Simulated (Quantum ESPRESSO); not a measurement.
## KTaO3 (Pm-3m): zone-centre phonons

Aim: the zone-centre modes of KTaO3 (Pm-3m).

Main program and level: Quantum ESPRESSO 7.5; DFT LDA, scalar-relativistic, plane waves, PseudoDojo norm-conserving pseudopotentials.

### Step 1. Starting point

It takes space group Pm-3m (No. 221, cubic). The conventional cell has a = 3.988 Å, b = 3.988 Å, c = 3.988 Å, α = 90.00°, β = 90.00°, γ = 90.00°. Nearest to K lie 12 O at 2.82 Å. Nearest to Ta lie 6 O at 1.99 Å. Nearest to O lie 2 Ta at 1.99 Å and 4 K at 2.82 Å. Farther neighbours and most contacts between anions are not listed.

### Step 2. A probe with smearing

A cheap run with smearing and empty bands tells whether the crystal has a gap, which decides between fixed occupations and smearing later on.

probe.in reads:

```
&CONTROL
  calculation = 'scf'
  prefix      = 'x'
  outdir      = './tmp'
  pseudo_dir  = './pseudo'
  tprnfor     = .true.
  tstress     = .true.
  verbosity   = 'high'
/
&SYSTEM
  ibrav       = 1
  celldm(1)   = 7.5367947
  nat         = 5
  ntyp        = 3
  ecutwfc     = 84.0
  occupations = 'smearing'
  smearing    = 'gaussian'
  degauss     = 0.01
/
&ELECTRONS
  conv_thr         = 1.0d-07
  mixing_beta      = 0.7
  electron_maxstep = 100
/
ATOMIC_SPECIES
 K      39.0983  K.upf
 Ta    180.9479  Ta.upf
 O      15.9990  O.upf
ATOMIC_POSITIONS crystal
 K      0.500000000   0.500000000   0.500000000
 Ta     0.000000000   0.000000000   0.000000000
 O      0.500000000   0.000000000   0.000000000
 O      0.000000000   0.500000000   0.000000000
 O      0.000000000   0.000000000   0.500000000
K_POINTS automatic
 4 4 4 0 0 0
```

Run with:

```sh
OMP_NUM_THREADS=1 mpirun -n 4 pw.x -nk 4 -in probe.in > probe.out
```

Log:

```text
[banners, grids, parts of the stress and lines that vanish by symmetry left out]
Program PWSCF v.7.5
     bravais-lattice index     =            1
     lattice parameter (alat)  =       7.5368  a.u.
[...]
kinetic-energy cutoff     =      84.0000  Ry
     charge density cutoff     =     336.0000  Ry
     scf convergence threshold =      1.0E-07
[...]
Exchange-correlation= SLA  PW   NOGX NOGC
                           (   1   4   0   0   0   0   0)
[...]
48 Sym. Ops., with inversion, found
[...]
(     0          1          0      )
                  (     0          0          1      )
[...]
(  0.0000000  1.0000000  0.0000000 )
                  (  0.0000000  0.0000000  1.0000000 )
[...]
(     0         -1          0      )
                  (     0          0          1      )
[...]
( -1.0000000  0.0000000  0.0000000 )
                  (  0.0000000  1.0000000  0.0000000 )
[...]
number of k points=    10  Gaussian smearing, width (Ry)=  0.0100
[...]
End of self-consistent calculation
[...]
the Fermi energy is     9.2972 ev
!    total energy              =    -289.77281902 Ry
[...]
convergence has been achieved in   8 iterations
[...]
atom    1 type  1   force =     0.00000000    0.00000000    0.00000000
     atom    2 type  2   force =     0.00000000    0.00000000    0.00000000
     atom    3 type  3   force =     0.00000000    0.00000000    0.00000000
     atom    4 type  3   force =     0.00000000    0.00000000    0.00000000
     atom    5 type  3   force =     0.00000000    0.00000000    0.00000000
[...]
Total force =     0.000000     Total SCF correction =     0.000000
[...]
total   stress  (Ry/bohr**3)                   (kbar)     P=      -76.04
[...]
XML data file, charge density, pseudopotentials, collected wavefunctions

   JOB DONE.
```

It took 7.2 s on 4 MPI ranks of Arm Neoverse V1, shared host.

Numbers from this step:

- volume per atom: 12.69 Å³
- pressure: -7.604 GPa
- gap on the k-mesh: 2.071 eV

A gap of 2.1 eV opens on this mesh, so the crystal is taken as an insulator; the start stands at -7.6 GPa.

### Step 3. Relaxing the cell and atoms

The relaxation runs at a cutoff a fifth above that of the response, since stress converges more slowly with the basis than frequencies do. Forces and stress are brought to rest with tight thresholds.

relax.in reads:

```
&CONTROL
  calculation   = 'vc-relax'
  prefix        = 'x'
  outdir        = './tmp'
  pseudo_dir    = './pseudo'
  tprnfor       = .true.
  tstress       = .true.
  forc_conv_thr = 2.0d-05
  etot_conv_thr = 1.0d-07
  nstep         = 40
/
&SYSTEM
  ibrav       = 1
  celldm(1)   = 7.5367947
  nat         = 5
  ntyp        = 3
  ecutwfc     = 101
  occupations = 'fixed'
  nbnd        = 22
/
&ELECTRONS
  conv_thr         = 1.0d-11
  mixing_beta      = 0.7
  electron_maxstep = 100
/
&IONS
/
&CELL
  press_conv_thr = 0.2
/
ATOMIC_SPECIES
 K      39.0983  K.upf
 Ta    180.9479  Ta.upf
 O      15.9990  O.upf
ATOMIC_POSITIONS crystal
 K      0.500000000   0.500000000   0.500000000
 Ta     0.000000000   0.000000000   0.000000000
 O      0.500000000   0.000000000   0.000000000
 O      0.000000000   0.500000000   0.000000000
 O      0.000000000   0.000000000   0.500000000
K_POINTS automatic
 6 6 6 0 0 0
```

Run with:

```sh
OMP_NUM_THREADS=1 mpirun -n 4 pw.x -nk 4 -in relax.in > relax.out
```

Log:

```text
[banners, grids, parts of the stress and lines that vanish by symmetry left out]
[banner, memory and clock lines left out]
Program PWSCF v.7.5

[...]
kinetic-energy cutoff     =     101.0000  Ry
     charge density cutoff     =     404.0000  Ry
     scf convergence threshold =      1.0E-11
[...]
energy convergence thresh.=      1.0E-07
     force convergence thresh. =      2.0E-05
     press convergence thresh. =      2.0E-01
     Exchange-correlation= SLA  PW   NOGX NOGC
                           (   1   4   0   0   0   0   0)
[...]
48 Sym. Ops., with inversion, found
[...]
number of k points=    20
[...]
End of self-consistent calculation
[...]
highest occupied, lowest unoccupied level (ev):     8.3724   10.4596
!    total energy              =    -289.77468388 Ry
[...]
convergence has been achieved in  16 iterations
[...]
atom    1 type  1   force =     0.00000000    0.00000000    0.00000000
     atom    2 type  2   force =     0.00000000    0.00000000    0.00000000
     atom    3 type  3   force =     0.00000000    0.00000000    0.00000000
     atom    4 type  3   force =     0.00000000    0.00000000    0.00000000
     atom    5 type  3   force =     0.00000000    0.00000000    0.00000000
     Total force =     0.000000     Total SCF correction =     0.000000
[...]
total   stress  (Ry/bohr**3)                   (kbar)     P=      -76.34
[...]
number of bfgs steps    =   0
[...]
CELL_PARAMETERS (alat=  7.53679470)
[...]
ATOMIC_POSITIONS (crystal)
K                0.5000000000        0.5000000000        0.5000000000
Ta               0.0000000000        0.0000000000        0.0000000000
O                0.5000000000        0.0000000000        0.0000000000
O                0.0000000000        0.5000000000        0.0000000000
[...]
New effective cutoffs (rho, wfc):  414.48  103.64
[...]
End of self-consistent calculation
[...]
highest occupied, lowest unoccupied level (ev):     8.9195   11.0883
!    total energy              =    -289.77892343 Ry
[...]
convergence has been achieved in  11 iterations
[...]
atom    1 type  1   force =     0.00000000    0.00000000    0.00000000
     atom    2 type  2   force =     0.00000000    0.00000000    0.00000000
     atom    3 type  3   force =     0.00000000    0.00000000    0.00000000
     atom    4 type  3   force =     0.00000000    0.00000000    0.00000000
     atom    5 type  3   force =     0.00000000    0.00000000    0.00000000
     Total force =     0.000000     Total SCF correction =     0.000000
[...]
total   stress  (Ry/bohr**3)                   (kbar)     P=        3.39
[...]
number of bfgs steps    =   1
[...]
CELL_PARAMETERS (alat=  7.53679470)
[...]
ATOMIC_POSITIONS (crystal)
[...]
New effective cutoffs (rho, wfc):  414.03  103.53
[...]
End of self-consistent calculation
[...]
highest occupied, lowest unoccupied level (ev):     8.8963   11.0617
!    total energy              =    -289.77893065 Ry
[...]
convergence has been achieved in  10 iterations
[...]
atom    1 type  1   force =     0.00000000    0.00000000    0.00000000
     atom    2 type  2   force =     0.00000000    0.00000000    0.00000000
     atom    3 type  3   force =     0.00000000    0.00000000    0.00000000
     atom    4 type  3   force =     0.00000000    0.00000000    0.00000000
[...]
Total force =     0.000000     Total SCF correction =     0.000000
[...]
total   stress  (Ry/bohr**3)                   (kbar)     P=       -0.23
[...]
number of bfgs steps    =   2
[...]
CELL_PARAMETERS (alat=  7.53679470)
[...]
ATOMIC_POSITIONS (crystal)
[...]
New effective cutoffs (rho, wfc):  414.06  103.53
[...]
End of self-consistent calculation
[...]
highest occupied, lowest unoccupied level (ev):     8.8978   11.0634
!    total energy              =    -289.77893068 Ry
[...]
convergence has been achieved in   6 iterations
[...]
atom    3 type  3   force =     0.00000000    0.00000000    0.00000000
     atom    4 type  3   force =     0.00000000    0.00000000    0.00000000
     atom    5 type  3   force =     0.00000000    0.00000000    0.00000000
     Total force =     0.000000     Total SCF correction =     0.000000
[...]
total   stress  (Ry/bohr**3)                   (kbar)     P=       -0.00
[...]
bfgs converged in   4 scf cycles and   3 bfgs steps
[...]
End of BFGS Geometry Optimization
     Final enthalpy           =    -289.7789306780 Ry
     File ./tmp/x.bfgs deleted, as requested
[...]
CELL_PARAMETERS (alat=  7.53679470)
[...]
ATOMIC_POSITIONS (crystal)
[...]
O                0.0000000000        0.5000000000        0.0000000000
O                0.0000000000        0.0000000000        0.5000000000
[...]
Final scf calculation at the relaxed structure.
[...]
kinetic-energy cutoff     =     101.0000  Ry
     charge density cutoff     =     404.0000  Ry
     scf convergence threshold =      1.0E-13
[...]
press convergence thresh. =      2.0E-01
     Exchange-correlation= SLA  PW   NOGX NOGC
                           (   1   4   0   0   0   0   0)
[...]
48 Sym. Ops., with inversion, found
[...]
number of k points=    20
[...]
End of self-consistent calculation
[...]
highest occupied, lowest unoccupied level (ev):     8.8978   11.0634
!    total energy              =    -289.77892190 Ry
[...]
convergence has been achieved in  18 iterations
[...]
atom    1 type  1   force =     0.00000000    0.00000000    0.00000000
     atom    2 type  2   force =     0.00000000    0.00000000    0.00000000
     atom    3 type  3   force =     0.00000000    0.00000000    0.00000000
     atom    4 type  3   force =     0.00000000    0.00000000    0.00000000
     atom    5 type  3   force =     0.00000000    0.00000000    0.00000000
     Total force =     0.000000     Total SCF correction =     0.000000
[...]
total   stress  (Ry/bohr**3)                   (kbar)     P=       -0.01
[...]
XML data file, charge density, pseudopotentials, collected wavefunctions
```

It took 96 s on 4 MPI ranks; 6.4 min of CPU time.

The steps of the relaxation:

```
step  energy less that of the first step (eV)  largest force (eV/Å)  pressure (GPa)  volume (Å³)
   1                                   0.0000                0.0000           -7.63        63.44
   2                                  -0.0577                0.0000            0.34        61.00
   3                                  -0.0578                0.0000           -0.02        61.10
   4                                  -0.0578                0.0000            0.00        61.10
   5                                  -0.0577                0.0000            0.00        61.10
```

```
conventional cell, symmetrised  before  after  change
                         a (Å)   3.988  3.939  -1.2 %
                         b (Å)   3.988  3.939  -1.2 %
                         c (Å)   3.988  3.939  -1.2 %
              volume (Å³/atom)   12.69  12.22  -3.7 %
```

The relaxed structure:

```xyz
5
Lattice="3.9386 0.0000 0.0000 0.0000 3.9386 0.0000 0.0000 0.0000 3.9386" Properties=species:S:1:pos:R:3 pbc="T T T"
K     1.9693    1.9693    1.9693
Ta    0.0000    0.0000    0.0000
O     1.9693    0.0000    0.0000
O     0.0000    1.9693    0.0000
O     0.0000    0.0000    1.9693
```

The last row of the table of steps is pw.x's closing run on a basis chosen anew for the final cell, so its energy can jump.

Numbers from this step:

```
volume per atom   : 12.22 Å³
pressure          : -0.001 GPa
gap on the k-mesh : 2.166 eV
```

The volume changes by -3.7 % from the cell with which this run began.

### Step 4. Self-consistent run for the response

Perturbation theory inherits every error of the wavefunctions, so the threshold is set near the limit of the arithmetic. With a gap, occupations are fixed, which also allows the response to an electric field.

scf.in reads:

```
&CONTROL
  calculation = 'scf'
  prefix      = 'x'
  outdir      = './tmp'
  pseudo_dir  = './pseudo'
  tprnfor     = .true.
  tstress     = .true.
/
&SYSTEM
  ibrav       = 1
  celldm(1)   = 7.44281436
  nat         = 5
  ntyp        = 3
  ecutwfc     = 84.0
  occupations = 'fixed'
  nbnd        = 22
/
&ELECTRONS
  conv_thr         = 1.0d-12
  mixing_beta      = 0.7
  electron_maxstep = 100
/
ATOMIC_SPECIES
 K      39.0983  K.upf
 Ta    180.9479  Ta.upf
 O      15.9990  O.upf
ATOMIC_POSITIONS crystal
 K      0.500000000   0.500000000   0.500000000
 Ta     0.000000000   0.000000000   0.000000000
 O      0.500000000   0.000000000   0.000000000
 O      0.000000000   0.500000000   0.000000000
 O      0.000000000   0.000000000   0.500000000
K_POINTS automatic
 6 6 6 0 0 0
```

Run with:

```sh
OMP_NUM_THREADS=1 mpirun -n 4 pw.x -nk 4 -in scf.in > scf.out
```

Log:

```text
[banners, grids, parts of the stress and lines that vanish by symmetry left out]
[banner, memory and clock lines left out]
Program PWSCF v.7.5

[...]
kinetic-energy cutoff     =      84.0000  Ry
     charge density cutoff     =     336.0000  Ry
     scf convergence threshold =      1.0E-12
[...]
Exchange-correlation= SLA  PW   NOGX NOGC
                           (   1   4   0   0   0   0   0)
[...]
48 Sym. Ops., with inversion, found
[...]
number of k points=    20
[...]
End of self-consistent calculation
[...]
highest occupied, lowest unoccupied level (ev):     8.8977   11.0634
!    total energy              =    -289.77882468 Ry
[...]
convergence has been achieved in  19 iterations
[...]
atom    1 type  1   force =     0.00000000    0.00000000    0.00000000
     atom    2 type  2   force =     0.00000000    0.00000000    0.00000000
     atom    3 type  3   force =     0.00000000    0.00000000    0.00000000
     atom    4 type  3   force =     0.00000000    0.00000000    0.00000000
     atom    5 type  3   force =     0.00000000    0.00000000    0.00000000
     Total force =     0.000000     Total SCF correction =     0.000000
[...]
total   stress  (Ry/bohr**3)                   (kbar)     P=       -0.29
[...]
XML data file, charge density, pseudopotentials, collected wavefunctions
```

The job ended after 21 s (4 MPI ranks).

Read from the output:

* pressure: -0.02900 GPa

The cell stands at -0.029 GPa, close enough for phonons.

(Continued in part 2 of 3.)

[Host names and launcher messages were left out of these logs when they were recorded.]

[Logs are printed without paths, hosts, clocks, repeated set-up lines and the standing remarks that a program may print on its own settings, such as how far it seeks lower states.]

[Hosts, paths, dates, database ids (printed as entryN), source tags and the programs' standing remarks are cut or masked in the printed files.]
